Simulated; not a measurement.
**What do other settings change for Σ5 (001) twist boundary in Ge (77 atoms)?**

The cell holds 77 atoms: 77 Ge. Its edges and angles: a = 8.946 Å, b = 8.946 Å, c = 22.565 Å, α = 90.0°, β = 90.0°, γ = 90.0°. It derives from Ge (diamond-structure). Diamond-structure Ge (a = 5.658 Å); two grains turned against each other by 36.87 deg about [001]; 1 x 1 coincidence cells, 2 lattice periods a grain, two boundaries a cell, upper grain shifted by [0.031, 0.71] of the boundary cell and opened by 0.2 Å, one atom of each pair nearer than 2.009 Å removed; minimised with a classical potential (one cell length free). Regions: lower grain, 40 atoms (40 Ge); upper grain, 37 atoms (37 Ge).

Geometry: as built.

Reference run: Kohn-Sham DFT, PBE, PAW (set soft_2), plane waves, cutoff 420 eV, k-mesh 2×2×1, gaussian smearing of 0.05 eV.

```
r.m.s. force component                           : 0.3411 eV/Å
pressure                                         : 4.695 GPa
spacing of highest filled and lowest empty level : 0.0179 eV
SCF cycles                                       : 11
time                                             : 97 s on 8 threads of Intel Xeon Platinum 8488C (Sapphire Rapids), shared host
```

Variants, in no order:
A. functional r2SCAN (500 eV)
B. support functions medium
C. cutoff 350 eV
D. functional revPBE
E. dispersion D3(BJ)+ATM

Q: Order the variants from the smallest to the largest r.m.s. change of the forces.

B, C, D, E, A.

```
                      variant  Δ force, r.m.s. (meV/Å)  share of r.m.s. force (%)
  B. support functions medium                    0.224                     0.0657
             C. cutoff 350 eV                    0.819                       0.24
         D. functional revPBE                     15.4                       4.52
     E. dispersion D3(BJ)+ATM                     23.2                       6.82
A. functional r2SCAN (500 eV)                     62.1                       18.2
```

[Logs are printed without paths, hosts, clocks, repeated set-up lines and the standing remarks that a program may print on its own settings, such as how far it seeks lower states.]

[Hosts, paths, dates, database ids (printed as entryN), source tags and the programs' standing remarks are cut or masked in the printed files.]
